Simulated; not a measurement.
Entries from a set of simulations; values are calculated unless marked as measured.

```json
{"subject": "Simulated STM of Ir(100)-c(2x2)-Pb surface alloy", "lattice_ang": [[3.84, 0.0, 0.0], [0.0, 3.84, 0.0], [0.0, 0.0, 23.14]], "atoms": [["Ir", 0.0, 0.5, 0.3673], ["Ir", 0.5, 0.0, 0.3673], ["Ir", 0.0, 0.0, 0.4503], ["Ir", 0.5, 0.5, 0.4503], ["Ir", 1.0, 0.5, 0.5329], ["Ir", 0.5, 0.0, 0.5329], ["Ir", 1.0, 0.0, 0.6144], ["Pb", 0.5, 0.5, 0.6515]], "method": "plane-wave DFT, PBE, built-in PAW; Tersoff-Hamann images (and 1 further level or step)", "program": "unnamed code", "settings_of_one_run": "cutoff 420 eV, 16×16×1 k-mesh, Fermi-Dirac occupations, smearing width 0.05 eV, surface Ir(100)-c(2x2)-Pb surface alloy, biases (-0.05, -0.4, -1.2, 0.05, 0.4, 1.2) V, heights (2.5, 4) Å", "cost": "4 runs, 10 min in all on 2 threads of Arm Neoverse N1, shared host (the runs of this entry)", "notes": "The program’s warnings: xc potential rough in thin density. Windows of 0.1 eV or less hold few states of the mesh, so their images are sensitive to sampling. The in-plane cell was held at the value typed in, not relaxed. Spin-orbit coupling is left out, which matters for the bands of elements this heavy.", "results": {"work_function": "3.77 eV", "filled_states_sample_bias_minus_0p05_v_setpoint_the_mean_density_at_4_a": "corrugation 1.7 Å, highest over Pb", "filled_states_sample_bias_minus_0p4_v_setpoint_the_mean_density_at_2p5_a": "corrugation 0.56 Å, highest over Pb", "filled_states_sample_bias_minus_0p4_v_setpoint_the_mean_density_at_4_a": "corrugation 0.20 Å, highest over Pb", "filled_states_sample_bias_minus_1p2_v_setpoint_the_mean_density_at_2p5_a": "corrugation 0.21 Å, highest over Pb", "filled_states_sample_bias_minus_1p2_v_setpoint_the_mean_density_at_4_a": "corrugation 0.083 Å, highest over Ir", "empty_states_sample_bias_plus_0p05_v_setpoint_the_mean_density_at_2p5_a": "corrugation 0.88 Å, highest over Pb", "empty_states_sample_bias_plus_0p05_v_setpoint_the_mean_density_at_4_a": "corrugation 0.42 Å, highest over Pb", "empty_states_sample_bias_plus_0p4_v_setpoint_the_mean_density_at_2p5_a": "corrugation 0.82 Å, highest over Pb", "empty_states_sample_bias_plus_0p4_v_setpoint_the_mean_density_at_4_a": "corrugation 0.36 Å, highest over Pb", "empty_states_sample_bias_plus_1p2_v_setpoint_the_mean_density_at_2p5_a": "corrugation 0.61 Å, highest over Pb", "empty_states_sample_bias_plus_1p2_v_setpoint_the_mean_density_at_4_a": "corrugation 0.33 Å, highest over Pb"}}
```

[Logs are printed without paths, hosts, clocks, repeated set-up lines and the standing remarks that a program may print on its own settings, such as how far it seeks lower states.]

[Hosts, paths, dates, database ids (printed as entryN), source tags and the programs' standing remarks are cut or masked in the printed files.]
